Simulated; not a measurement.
# I on Ni(111): change of the work function

How does one ordered layer of I (fcc site) change the work function of Ni(111), and what dipole does each adsorbate carry?

Calculated with an electronic-structure code; plane-wave DFT, PBE, built-in PAW, in the first sound run; inputs show where later runs differ.

## 1. The structure

The cell holds 4 atoms: 4 Ni. Its edges and angles: a = 2.489 Å, b = 2.489 Å, c = 24.097 Å, α = 90.0°, β = 90.0°, γ = 60.0°. Vacuum lies along c.

## 2. The clean slab

The bare slab comes first, as the zero from which every change is counted. The two lowest layers are held at bulk places and the upper ones relax. The dipole correction removes the false field that a one-sided slab makes across the periodic vacuum, so each face gets a flat vacuum level of its own.

Input file input.yaml:

```yaml
crystal:
  lattice:
    - [2.4890158698, 0.0, 0.0]
    - [1.2445079349, 2.1555509736, 0.0]
    - [0.0, 0.0, 24.0968188426]
  atoms:
    - { symbol: Ni, position: [0.0, 0.0, 0.3734932839], spin: 0.7 }
    - { symbol: Ni, position: [0.3333333333, 0.3333333333, 0.4578310946], spin: 0.7 }
    - { symbol: Ni, position: [0.6666666667, 0.6666666667, 0.5421689054], spin: 0.7 }
    - { symbol: Ni, position: [0.0, 0.0, 0.6265067161], spin: 0.7 }
magnetization:
  spin_polarized: true
kpoints:
  mp_grid: { grid: [14, 14, 1] }
hamiltonian:
  xc: pbe
scf:
  occupations: { method: fermi_dirac, width: 0.1 }
  convergence: { dr2_threshold: 1.0e-08 }
efield:
  axis: 3
  dipole_correction: true
  ramp_position: 0.97
  ramp_width: 0.06
relax:
  f_tol: 0.02
  max_steps: 60
  constraints: [{ sites: [0, 1] }]
output:
  write_potential: true
  write_density: true
  volumetric_format: npy
```

Command:

```sh
$ dft run input.yaml --threads 8 --pin off --max-ram 12288MiB --backend cpu --events-out ev --progress --plain --runs-dir out
```

Numbers of over 12 decimals in the logs are rounded to 6 here.

Log:

```text
Engine: dft, x86_64-unknown-linux-gnu
Pseudopotentials: kind: paw
Pseudopotential: Ni, paw, valence charge 18, recommended cutoff 420 eV (normal), Ni.paw
Functional definition: PBE
  parameter kappa = 0.804
  parameter beta = 0.066725
  exchange = pbe_x(kappa = kappa, mu = beta*pi^2/3)
  correlation = pbe_c(beta = beta)
Crystal: 4 atoms, lattice volume = 129.284 Å³
Basis set: ecut = 420 eV, 2439 PW (Γ), exchange–correlation on 36×36×324 points (8 copies of the dense FFT grid, shifted against one another)
Bands: 45, of which v1, the nominal top of the filled ones, is band 36 counted from 1 (35 counted from 0)
Symmetry: 6 space group operations
k-points: 24 of 196 (time reversal used)
Non-local potential: Ni, projectors of the file, l = 0: 3, l = 1: 2, l = 2: 3, l = 3: 1
PAW form: soft (Blöchl's): semilocal exchange-correlation on the pseudo side does not see the compensation charge
PAW one-centre angular grid: Ni, 590 points (default); XC on 64 Gauss nodes
Initial density: superposition of atomic densities (neutral atoms: chi_scale 0, normalization atom)
Starting moments: Σ|m| = 2.8 μB on 4 of 4 sites
Initial wavefunctions: pseudopotential atomic-orbital guess
Functional: x = pbe(κ = 0.804, μ = 0.219515), c = pbe(β = 0.066725)
SCF iter   1: F=—  HF=-23353.951467 eV  |F-HF|=—  |Δ(HF+E_count)|=         —  Δρ=2.85e-2 (↑1.10e-2 ↓2.85e-2)  dr2=2.68e0  dr2_m=2.61e-1  M=2.977 μB ∫|m|=3.128 μB  β_m=1.00  ethr=3.10e-3  p=0.000 e·Å  D=5.13e-13 V/Å  ΔV_dip=-0.00 eV  dr2_dipole=2.68e-7  V_vac-E_F(+/−)=7.25/7.25 eV  ⟨swp⟩=11.4  Hψ=11064  notcnv=0  defer=16
Mixer restart at iter 1: flushing history
efield: sawtooth ramp at fractional position 0.9700 (set: `efield.ramp_position`, or a place that a band, a saddle search or an elastic batch's reference lends), width 0.0600; the density the first Hamiltonian is built on has a dipole p = 0.000 e·Å; the dipole correction subtracts the counter field D = 5.13e-13 V/Å, which shifts the + side's vacuum level by -0.00 eV against the − side's; the planar-averaged density in the ramp window peaks in size at 7.6e-6 e/Å³
preconditioner: auto → LDOS  [metal: Δε(μ)=0.028 eV  Ē_g=7.188 eV  σ=0.100 eV  W_gap=0.07  n_scr=18 (ndim 8)  ℏωp=20.7 eV  f_vac=0.604  D(μ)=7.98/eV (n_scr^D=102)]
spin=Collinear: LDOS preconditioning applied to the charge; magnetization (m = ρ↑ − ρ↓) channel mixes plain (no charge-response kernel on spin).
SCF iter   2: F=—  HF=-23354.536902 eV  |F-HF|=—  |Δ(HF+E_count)|=   5.85e-1  Δρ=1.19e-2 (↑1.19e-2 ↓9.64e-3)  dr2=4.67e-1  dr2_m=4.72e-3  M=2.910 μB ∫|m|=3.210 μB  β_m=0.32  ethr=3.10e-3  p=0.000 e·Å  D=1.07e-5 V/Å  ΔV_dip=-0.00 eV  dr2_dipole=4.91e-8  V_vac-E_F(+/−)=6.42/6.42 eV  ⟨swp⟩=2.6  Hψ=3776  notcnv=0  defer=43
density mixer auto → msr1: a metal under ldos (density of states about μ 3.83 of a free-electron gas's, 18 screened modes)
SCF iter   3: F=—  HF=-23355.892028 eV  |F-HF|=—  |Δ(HF+E_count)|=    1.36e0  Δρ=6.15e-3 (↑6.15e-3 ↓5.14e-3)  dr2=1.19e-1  dr2_m=4.38e-3  M=2.898 μB ∫|m|=3.229 μB  β_m=0.52  ethr=6.49e-4  p=-0.000 e·Å  D=-4.36e-7 V/Å  ΔV_dip=0.00 eV  dr2_dipole=6.78e-9  V_vac-E_F(+/−)=5.98/5.98 eV  ⟨swp⟩=3.0  Hψ=3603  notcnv=0  defer=44
SCF iter   4: F=—  HF=-23357.382694 eV  |F-HF|=—  |Δ(HF+E_count)|=         —  Δρ=6.67e-3 (↑4.31e-3 ↓6.67e-3)  dr2=1.00e-1  dr2_m=2.96e-3  M=2.797 μB ∫|m|=3.188 μB  β_m=0.52  ethr=1.66e-4  p=-0.000 e·Å  D=-2.94e-6 V/Å  ΔV_dip=0.00 eV  dr2_dipole=2.63e-10  V_vac-E_F(+/−)=5.42/5.42 eV  ⟨swp⟩=3.6  Hψ=4862  notcnv=0  defer=46
SCF iter   5: F=—  HF=-23357.643224 eV  |F-HF|=—  |Δ(HF+E_count)|=   2.61e-1  Δρ=4.67e-3 (↑1.51e-3 ↓4.67e-3)  dr2=3.11e-2  dr2_m=4.46e-3  M=2.719 μB ∫|m|=3.115 μB  β_m=0.76  ethr=1.39e-4  p=-0.000 e·Å  D=-3.66e-6 V/Å  ΔV_dip=0.00 eV  dr2_dipole=4.72e-10  V_vac-E_F(+/−)=5.24/5.24 eV  ⟨swp⟩=2.3  Hψ=3469  notcnv=0  defer=48
SCF iter   6: F=—  HF=-23357.697632 eV  |F-HF|=—  |Δ(HF+E_count)|=   5.44e-2  Δρ=2.76e-3 (↑1.29e-3 ↓2.76e-3)  dr2=1.18e-2  dr2_m=1.15e-3  M=2.657 μB ∫|m|=3.052 μB  β_m=0.84  ethr=4.33e-5  p=0.000 e·Å  D=2.86e-6 V/Å  ΔV_dip=-0.00 eV  dr2_dipole=8.27e-9  V_vac-E_F(+/−)=5.15/5.15 eV  ⟨swp⟩=2.2  Hψ=3541  notcnv=0  defer=49
SCF iter   7: F=—  HF=-23357.697929 eV  |F-HF|=—  |Δ(HF+E_count)|=   2.98e-4  Δρ=2.23e-3 (↑1.43e-3 ↓2.23e-3)  dr2=9.75e-3  dr2_m=3.94e-4  M=2.651 μB ∫|m|=3.047 μB  β_m=0.69  ethr=1.64e-5  p=-0.000 e·Å  D=-8.53e-6 V/Å  ΔV_dip=0.00 eV  dr2_dipole=2.21e-8  V_vac-E_F(+/−)=5.06/5.06 eV  ⟨swp⟩=2.5  Hψ=4469  notcnv=0  defer=56
SCF iter   8: F=—  HF=-23357.696839 eV  |F-HF|=—  |Δ(HF+E_count)|=   1.09e-3  Δρ=4.63e-4 (↑1.58e-4 ↓4.63e-4)  dr2=2.68e-4  dr2_m=3.35e-5  M=2.651 μB ∫|m|=3.048 μB  β_m=0.70  ethr=1.35e-5  p=0.000 e·Å  D=2.06e-6 V/Å  ΔV_dip=-0.00 eV  dr2_dipole=2.31e-10  V_vac-E_F(+/−)=5.09/5.09 eV  ⟨swp⟩=2.0  Hψ=3208  notcnv=0  defer=54
SCF iter   9: F=—  HF=-23357.696835 eV  |F-HF|=—  |Δ(HF+E_count)|=   3.99e-6  Δρ=8.51e-5 (↑8.51e-5 ↓7.74e-5)  dr2=2.16e-5  dr2_m=6.01e-6  M=2.652 μB ∫|m|=3.050 μB  β_m=0.64  ethr=3.72e-7  p=-0.000 e·Å  D=-4.04e-6 V/Å  ΔV_dip=0.00 eV  dr2_dipole=1.20e-9  V_vac-E_F(+/−)=5.09/5.09 eV  ⟨swp⟩=3.4  Hψ=4844  notcnv=0  defer=54
SCF iter  10: F=—  HF=-23357.696830 eV  |F-HF|=—  |Δ(HF+E_count)|=   4.86e-6  Δρ=4.34e-5 (↑4.34e-5 ↓3.18e-5)  dr2=3.72e-6  dr2_m=5.67e-7  M=2.651 μB ∫|m|=3.050 μB  β_m=0.79  ethr=3.00e-8  p=0.000 e·Å  D=2.80e-6 V/Å  ΔV_dip=-0.00 eV  dr2_dipole=4.52e-8  V_vac-E_F(+/−)=5.08/5.08 eV  ⟨swp⟩=2.0  Hψ=3090  notcnv=0  defer=54
SCF iter  11: F=—  HF=-23357.696831 eV  |F-HF|=—  |Δ(HF+E_count)|=   1.16e-6  Δρ=2.40e-5 (↑2.01e-5 ↓2.40e-5)  dr2=1.15e-6  dr2_m=1.66e-7  M=2.651 μB ∫|m|=3.051 μB  β_m=0.79  ethr=5.17e-9  p=-0.000 e·Å  D=-5.79e-6 V/Å  ΔV_dip=0.00 eV  dr2_dipole=2.98e-8  V_vac-E_F(+/−)=5.08/5.08 eV  ⟨swp⟩=2.2  Hψ=3046  notcnv=0  defer=54
SCF iter  12: F=—  HF=-23357.696832 eV  |F-HF|=—  |Δ(HF+E_count)|=   4.71e-7  Δρ=1.60e-5 (↑1.18e-5 ↓1.60e-5)  dr2=6.17e-7  dr2_m=6.53e-8  M=2.651 μB ∫|m|=3.051 μB  β_m=0.64  ethr=1.60e-9  p=0.000 e·Å  D=9.63e-6 V/Å  ΔV_dip=-0.00 eV  dr2_dipole=4.76e-8  V_vac-E_F(+/−)=5.08/5.08 eV  ⟨swp⟩=2.0  Hψ=3474  notcnv=0  defer=54
SCF iter  13: F=—  HF=-23357.696832 eV  |F-HF|=—  |Δ(HF+E_count)|=   1.17e-7  Δρ=6.81e-6 (↑4.57e-6 ↓6.81e-6)  dr2=7.63e-8  dr2_m=1.62e-8  M=2.651 μB ∫|m|=3.051 μB  β_m=0.64  ethr=8.57e-10  p=-0.000 e·Å  D=-3.20e-6 V/Å  ΔV_dip=0.00 eV  dr2_dipole=3.44e-10  V_vac-E_F(+/−)=5.08/5.08 eV  ⟨swp⟩=2.4  Hψ=3692  notcnv=0  defer=54
[...]
density mixer auto → msr1: a metal under ldos (density of states about μ 3.53 of a free-electron gas's, 18 screened modes)
SCF iter   3: F=—  HF=-23357.698720 eV  |F-HF|=—  |Δ(HF+E_count)|=   3.32e-6  Δρ=3.52e-4 (↑3.52e-4 ↓2.21e-4)  dr2=1.73e-4  dr2_m=3.61e-5  M=2.651 μB ∫|m|=3.049 μB  β_m=0.43  ethr=1.06e-6  p=0.001 e·Å  D=1.02e-3 V/Å  ΔV_dip=-0.02 eV  dr2_dipole=3.27e-5  V_vac-E_F(+/−)=5.05/5.08 eV  ⟨swp⟩=1.8  Hψ=2757  notcnv=0  defer=59
SCF iter   4: F=—  HF=-23357.698767 eV  |F-HF|=—  |Δ(HF+E_count)|=   4.69e-5  Δρ=1.69e-4 (↑1.69e-4 ↓1.46e-4)  dr2=3.30e-5  dr2_m=1.78e-5  M=2.650 μB ∫|m|=3.048 μB  β_m=0.46  ethr=2.41e-7  p=0.001 e·Å  D=7.86e-4 V/Å  ΔV_dip=-0.02 eV  dr2_dipole=1.97e-7  V_vac-E_F(+/−)=5.06/5.08 eV  ⟨swp⟩=1.5  Hψ=2414  notcnv=0  defer=59
SCF iter   5: F=—  HF=-23357.698781 eV  |F-HF|=—  |Δ(HF+E_count)|=   1.43e-5  Δρ=7.07e-5 (↑5.42e-5 ↓7.07e-5)  dr2=4.46e-6  dr2_m=4.09e-6  M=2.649 μB ∫|m|=3.047 μB  β_m=0.65  ethr=4.58e-8  p=0.000 e·Å  D=5.53e-4 V/Å  ΔV_dip=-0.01 eV  dr2_dipole=9.35e-7  V_vac-E_F(+/−)=5.07/5.08 eV  ⟨swp⟩=2.1  Hψ=3770  notcnv=0  defer=59
SCF iter   6: F=—  HF=-23357.698788 eV  |F-HF|=—  |Δ(HF+E_count)|=   6.35e-6  Δρ=4.67e-5 (↑4.47e-5 ↓4.67e-5)  dr2=6.51e-6  dr2_m=6.28e-7  M=2.648 μB ∫|m|=3.046 μB  β_m=0.58  ethr=6.20e-9  p=0.000 e·Å  D=4.05e-4 V/Å  ΔV_dip=-0.01 eV  dr2_dipole=1.05e-7  V_vac-E_F(+/−)=5.07/5.08 eV  ⟨swp⟩=3.0  Hψ=4468  notcnv=0  defer=59
SCF iter   7: F=—  HF=-23357.698787 eV  |F-HF|=—  |Δ(HF+E_count)|=   2.18e-7  Δρ=2.57e-5 (↑2.57e-5 ↓1.30e-5)  dr2=2.83e-6  dr2_m=2.07e-7  M=2.648 μB ∫|m|=3.046 μB  β_m=0.52  ethr=6.20e-9  p=0.000 e·Å  D=3.38e-4 V/Å  ΔV_dip=-0.01 eV  dr2_dipole=1.00e-6  V_vac-E_F(+/−)=5.07/5.08 eV  ⟨swp⟩=2.1  Hψ=3798  notcnv=0  defer=59
SCF iter   8: F=—  HF=-23357.698787 eV  |F-HF|=—  |Δ(HF+E_count)|=   2.08e-7  Δρ=1.11e-5 (↑8.71e-6 ↓1.11e-5)  dr2=8.47e-8  dr2_m=1.05e-7  M=2.648 μB ∫|m|=3.046 μB  β_m=0.76  ethr=3.93e-9  p=0.000 e·Å  D=3.54e-4 V/Å  ΔV_dip=-0.01 eV  dr2_dipole=2.01e-8  V_vac-E_F(+/−)=5.07/5.08 eV  ⟨swp⟩=2.5  Hψ=3032  notcnv=0  defer=59
SCF iter   9: F=—  HF=-23357.698787 eV  |F-HF|=—  |Δ(HF+E_count)|=   2.14e-7  Δρ=7.70e-6 (↑4.50e-6 ↓7.70e-6)  dr2=2.79e-7  dr2_m=1.08e-8  M=2.648 μB ∫|m|=3.046 μB  β_m=0.76  ethr=1.18e-10  p=0.000 e·Å  D=3.53e-4 V/Å  ΔV_dip=-0.01 eV  dr2_dipole=2.64e-8  V_vac-E_F(+/−)=5.07/5.08 eV  ⟨swp⟩=3.4  Hψ=4786  notcnv=0  defer=59
SCF iter  10: F=—  HF=-23357.698787 eV  |F-HF|=—  |Δ(HF+E_count)|=   2.88e-8  Δρ=3.26e-6 (↑1.81e-6 ↓3.26e-6)  dr2=2.13e-8  dr2_m=2.54e-9  M=2.648 μB ∫|m|=3.045 μB  β_m=0.67  ethr=1.18e-10  p=0.000 e·Å  D=3.52e-4 V/Å  ΔV_dip=-0.01 eV  dr2_dipole=8.59e-10  V_vac-E_F(+/−)=5.07/5.08 eV  ⟨swp⟩=2.2  Hψ=3541  notcnv=0  defer=59
SCF iter  11: F=—  HF=-23357.698787 eV  |F-HF|=—  |Δ(HF+E_count)|=   2.92e-9  Δρ=1.20e-6 (↑1.20e-6 ↓1.14e-6)  dr2=3.23e-9  dr2_m=5.02e-10  M=2.648 μB ∫|m|=3.045 μB  β_m=0.62  ethr=2.97e-11  p=0.000 e·Å  D=3.51e-4 V/Å  ΔV_dip=-0.01 eV  dr2_dipole=2.03e-10  V_vac-E_F(+/−)=5.07/5.08 eV  ⟨swp⟩=2.1  Hψ=3250  notcnv=0  defer=59
SCF iter  12: F=—  HF=-23357.698787 eV  |F-HF|=—  |Δ(HF+E_count)|=  6.18e-10  Δρ=6.72e-7 (↑6.72e-7 ↓3.34e-7)  dr2=9.98e-10  dr2_m=2.47e-10  M=2.648 μB ∫|m|=3.045 μB  β_m=0.72  ethr=4.48e-12  p=0.000 e·Å  D=3.52e-4 V/Å  ΔV_dip=-0.01 eV  dr2_dipole=8.69e-11  V_vac-E_F(+/−)=5.07/5.08 eV  ⟨swp⟩=2.0  Hψ=3090  notcnv=0  defer=59
SCF iter  13: F=—  HF=-23357.698787 eV  |F-HF|=—  |Δ(HF+E_count)|=  8.66e-10  Δρ=1.79e-6 (↑4.05e-7 ↓1.79e-6)  dr2=1.31e-8  dr2_m=1.04e-9  M=2.648 μB ∫|m|=3.045 μB  β_m=0.67  ethr=1.39e-12  p=0.000 e·Å  D=3.53e-4 V/Å  ΔV_dip=-0.01 eV  dr2_dipole=3.00e-9  V_vac-E_F(+/−)=5.07/5.08 eV  ⟨swp⟩=2.1  Hψ=3228  notcnv=0  defer=59
SCF iter  14: F=-23357.698787 eV  HF=-23357.698787 eV  |F-HF|=4.95e-9  |Δ(HF+E_count)|=  8.00e-11  Δρ=8.03e-7 (↑2.70e-7 ↓8.03e-7)  dr2=4.30e-9  dr2_m=9.82e-11  M=2.648 μB ∫|m|=3.045 μB  ethr=1.39e-12  p=0.000 e·Å  D=3.54e-4 V/Å  ΔV_dip=-0.01 eV  dr2_dipole=1.39e-9  V_vac-E_F(+/−)=5.07/5.08 eV  ⟨swp⟩=6.1  Hψ=12978  notcnv=0
SCF 3 converged in 14 iterations: F = -23357.698787 eV  dr2 = 4.30e-9
relax step   3: F+E_penalty+E_count = -23357.69878746 eV  Δ(F+E_penalty+E_count) = -6.585e-4 eV  max|allowed force component| = 2.328e-3 eV/Å  Δτ_max = 0.0186 Å  (14 SCF iters, accepted)
NSCF: frozen V_eff on 24 k-points
the band table was solved once a step of the walk had ended and its energy, with any forces and stress, was formed, with the checks that follow a solve (11836 applications of the Hamiltonian). They found nothing against the state; the energy, forces and stress were not computed again (output.eigenvalues in the input reference)
WARN: The output density's exchange-correlation potential varies sharply where the density is thin. Do not read a vacuum level from v_tot or v_xc, or from such a field of the output density. On a cell that repeats whose density bears no net charge and no dipole along the vacuum's axis use v_es (v_loc + v_h of the components); under efield.dipole_correction with no amplitude use v_es + v_field, which holds any externa [...]
SCF converged after 14 iterations
Magnetization: 2.6476 μB (37.3238 up, 34.6762 down)
Absolute magnetization: 3.0485 μB (∫|ρ↑−ρ↓|, with the PAW one-centre terms)
Spin contamination: 0.0394 ħ² per cell (⟨S²⟩ above its minimum at these occupations)
Per-site moments (μB) at R_I (Å): [(0.700344, 1.026719), (0.705554, 1.024514), (0.706676, 1.018005), (0.701898, 1.018005)]
Free energy (F): -23357.698787 eV
Harris-Foulkes:  -23357.698787 eV  (|F-HF|=4.95e-9)
Internal energy: -23357.465081 eV  (E = F + TS)
E sigma→0 (E₀):  -23357.581934 eV
Entropy (-TS):   -0.233707 eV (-58.427 meV/atom)
Fermi energy:    2.806513 eV
Dipole field:    D = 0.000416 V/Å  (p = 0.000297 e·Å, saw-weighted, corrected)
Work function:   Φ+ = 5.0738 eV   Φ− = 5.0837 eV
Levels:          The Fermi level and band energies are counted from a zero that moves with the ramp; work functions are not
--- Per-component energies (eV) ---
  E_band       = -2233.166159
  E_kinetic    = 1126.080835
  E_local      = -172522.493665  (includes V_loc(G=0)·N_el)
  E_nonlocal   = 2547.378423
  E_hartree    = 84578.637429
  E_xc         = -336.323427
  E_vxc        = -433.414993  (∫ρ·V_xc dr)
  E_paw        = -6522.791317  (= ΣΔE_a)
  E_vpaw       = -2107.992039  (= ΣTr[D̂ρ^β])
  E_aug_tail   = 0.002093  (compensation charges beyond the density's cutoff)
  E_efield     = 0.000000  (sawtooth field / dipole correction)
  E_vefield    = 0.000292  (∫n·V_field dr)
  E_ewald      = 67772.044548
  E_smearing   = -0.233707  (= −TS)
  E_closure    = 0.000000  (closes the sum)
  Σ components = -23357.698787   (vs F -23357.698787, Δ=0.00e0)
--- Forces (eV/Å), atoms counted from 1 ---
  atom   1  Ni     0.00000000    -0.00000000     0.13755070
  atom   2  Ni    -0.00000000     0.00000000    -0.13840384
  atom   3  Ni     0.00000000     0.00000000    -0.00149552
  atom   4  Ni    -0.00000000     0.00000000     0.00232791
  max |Σ_I F_I| component: 2.08e-5 eV/Å
--- Band table (eV; the first three rows and the last of 48) ---
  k-point 0 ↑: bands = [... 32 lower, 1.5022, 1.6487, 1.6487, 2.0184, 2.0184, 2.1286, 2.1794, 2.1794, ... 5 higher]
  k-point 1 ↑: bands = [... 32 lower, 1.4557, 1.5677, 1.6626, 1.7385, 1.8502, 2.0166, 2.1824, 2.6865, ... 5 higher]
  k-point 2 ↑: bands = [... 32 lower, 1.2710, 1.3926, 1.5085, 1.6714, 2.0117, 2.0714, 2.1896, 3.3971, ... 5 higher]
  k-point 23 ↓: bands = [... 32 lower, 2.7302, 2.8465, 2.9036, 2.9447, 7.1748, 7.5194, 8.0700, 8.6853, ... 5 higher]
--- Relaxed structure (3 steps of the walk, 3 accepted, 0 SCFs on fresh bases) ---
  F+E_penalty+E_count = -23357.69878746 eV   max|allowed force component| = 2.328e-3 eV/Å
  atoms:
    - { symbol: Ni, position: [0.0, 0.0, 0.373493] }
    - { symbol: Ni, position: [0.333333, 0.333333, 0.4578310946] }
    - { symbol: Ni, position: [0.666667, 0.666667, 0.541897] }
    - { symbol: Ni, position: [0, 0, 0.625159] }
```

The job ended after 24 s (8 threads of Intel Xeon Platinum 8259CL at 2.50GHz (Skylake/Cascade Lake), shared host; peak memory 0.73 GiB).

Relaxation path:

```csv
step,energy less that of the first step (eV),largest force component (eV/Å)
1,0.0000,0.1401
2,-0.0013,0.0830
3,-0.0020,0.0023
```

The run keeps the 6 symmetry operations that it works with, so distortions that break them were not tested.

The atoms that moved most (Å):

| atom | dx | dy | dz | length |
| --- | --- | --- | --- | --- |
| Ni4 | 0.000 | 0.000 | -0.032 | 0.032 |
| Ni3 | 0.000 | 0.000 | -0.007 | 0.007 |

Numbers from this step:

| Quantity | Value |
| --- | --- |
| energy at zero smearing | -23357.5819 eV |
| total moment | 2.648 μB |
| site moments | 0.7003, 0.7056, 0.7067, 0.7019 μB |
| work function, upper face | 5.074 eV |
| dipole along the normal | 2.97e-4 e·Å |

Running mean over 2.032 Å of the planar mean; the ramp of the sawtooth is left out. Electron's electrostatic potential energy less the Fermi level against z:

```
z (Å)  electron's electrostatic potential energy less the Fermi level (eV)
  3.0                                                                 5.08
  3.5                                                                 5.08
  4.0                                                                 5.08
  4.5                                                                 5.08
  5.0                                                                 5.08
  5.5                                                                 5.07
  6.0                                                                 5.03
  6.5                                                                 4.90
  7.0                                                                 4.40
  7.5                                                                 2.24
  8.0                                                                -3.19
  8.5                                                                -8.38
  9.0                                                                -10.0
  9.5                                                                -10.3
 10.0                                                                -10.3
 10.5                                                                -10.4
 11.0                                                                -10.4
 11.5                                                                -10.4
 12.0                                                                -10.5
 12.5                                                                -10.5
 13.0                                                                -10.4
 13.5                                                                -10.5
 14.0                                                                -10.6
 14.5                                                                -10.5
 15.0                                                                -10.2
 15.5                                                                -8.80
 16.0                                                                -3.99
 16.5                                                                 1.73
 17.0                                                                 4.26
 17.5                                                                 4.85
 18.0                                                                 5.02
 18.5                                                                 5.06
 19.0                                                                 5.07
 19.5                                                                 5.07
 20.0                                                                 5.07
 20.5                                                                 5.07
 21.0                                                                 5.07
```

Site moment by atom:

```csv
atom,site moment (μB)
Ni1,0.700
Ni2,0.706
Ni3,0.707
Ni4,0.702
```

The relaxation took 3 steps and lowered the energy by 0.0020 eV; the largest force on the free atoms ends at 0.0023 eV/Å.

The work function of the upper face is 5.07 eV.

[end of part 1 of 4]

[Logs are printed without paths, hosts, clocks, repeated set-up lines and the standing remarks that a program may print on its own settings, such as how far it seeks lower states.]

[Hosts, paths, dates, database ids (printed as entryN), source tags and the programs' standing remarks are cut or masked in the printed files.]

[Maps of the electrostatic potential energy from the program leave out the sawtooth potential of an applied field or a dipole correction, so their vacuum need not be flat; planar profiles and work functions include it.]
